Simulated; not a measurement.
# Ga2Se2 bilayer, AA': dipole of the cell against applied field, fitted and tested on a withheld row

System: Ga2Se2 bilayer, AA', 4 Se and 4 Ga in the cell. Cell as run: a = 3.771, b = 3.771, c = 30.802 Å, angles 90.0, 90.0, 120.0°, 8 atoms. From the study “Ga2Se2 bilayer (AA') in a perpendicular field”.

Method: plane-wave DFT, PBE-D3(BJ), built-in PAW; response to a field along the normal, atoms held. The program's warnings: xc potential rough in thin density. Semilocal functionals give gaps that are too small, and excitons are not included. Spin-orbit coupling is left out.

Results; the value marked ? is withheld:

| applied field (V/Å) | dipole of the cell (e·Å) |
| --- | --- |
| -0.4 | -0.3703 |
| -0.3 | -0.2775 |
| -0.2 | -0.1850 |
| -0.1 | -0.0925 |
| -0.05 | -0.0462 |
| 0 | 0.0000 |
| 0.05 | 0.0462 |
| 0.1 | 0.0925 |
| 0.2 | 0.1850 |
| 0.3 | ? |
| 0.4 | 0.3703 |

What dipole of the cell should the row at applied field = 0.3 V/Å hold? Fit a suitable law to the other rows.

**Law.** In a weak field the induced dipole is proportional to the field, so the points should lie on a straight line whose intercept is the permanent dipole. In symbols, p = c0 + c1 F, with dipole of the cell in e·Å.

**Fit.** Least squares on 10 rows: the means are -0.03 for F and -0.02775 for the value; the sums about the means are Sxx = 0.506 and Sxy = 0.468285. So c1 = Sxy/Sxx = 0.925464 and c0 = -0.02775 − c1 × (-0.03) = 1.3933e-5.

| applied field (V/Å) | computed | fit | computed − fit |
| --- | --- | --- | --- |
| -0.4 | -0.3703 | -0.37017 | -0.00013 |
| -0.3 | -0.2775 | -0.27763 | 0.00013 |
| -0.2 | -0.1850 | -0.18508 | 0.00008 |
| -0.1 | -0.0925 | -0.09253 | 0.00003 |
| -0.05 | -0.0462 | -0.04626 | 0.00006 |
| 0 | 0.0000 | 0.00001 | -0.00001 |
| 0.05 | 0.0462 | 0.04629 | -0.00009 |
| 0.1 | 0.0925 | 0.09256 | -0.00006 |
| 0.2 | 0.1850 | 0.18511 | -0.00011 |
| 0.4 | 0.3703 | 0.37020 | 0.00010 |

The slope, 0.925 e Å²/V, is the response of the cell; times 14.40 eV Å it is a polarisability volume α of 13.3 Å³. Over the cell's area of 12.31 Å², 4πα/A = 13.6 Å, which in a slab model is d (1 − 1/ε).

**Prediction.** At applied field = 0.3 V/Å the law predicts 0.27765 e·Å. The computed value is 0.2775 e·Å, 0.00015 below the prediction (0.1 % of it). The row lies between fitted rows, so this is an interpolation. The miss is 1.8 times the rms residual of the fit, 0.00009.

Measured cost of this study's runs, whether or not they are used above (PBE-D3(BJ), GaSe, 8 atoms, k-mesh 12×12×1, cutoff 420 eV), all on 4 threads of Arm Neoverse V1, shared host:

| run | runs | wall time |
| --- | --- | --- |
| SCF, bands and DOS | 1 | 44 s |
| SCF and bands | 10 | 45 to 50 s each |

[Hosts, paths, dates, database ids (printed as entryN), source tags and the programs' standing remarks are cut or masked in the printed files.]

[Maps of the electrostatic potential energy from the program leave out the sawtooth potential of an applied field or a dipole correction, so their vacuum need not be flat; planar profiles and work functions include it.]
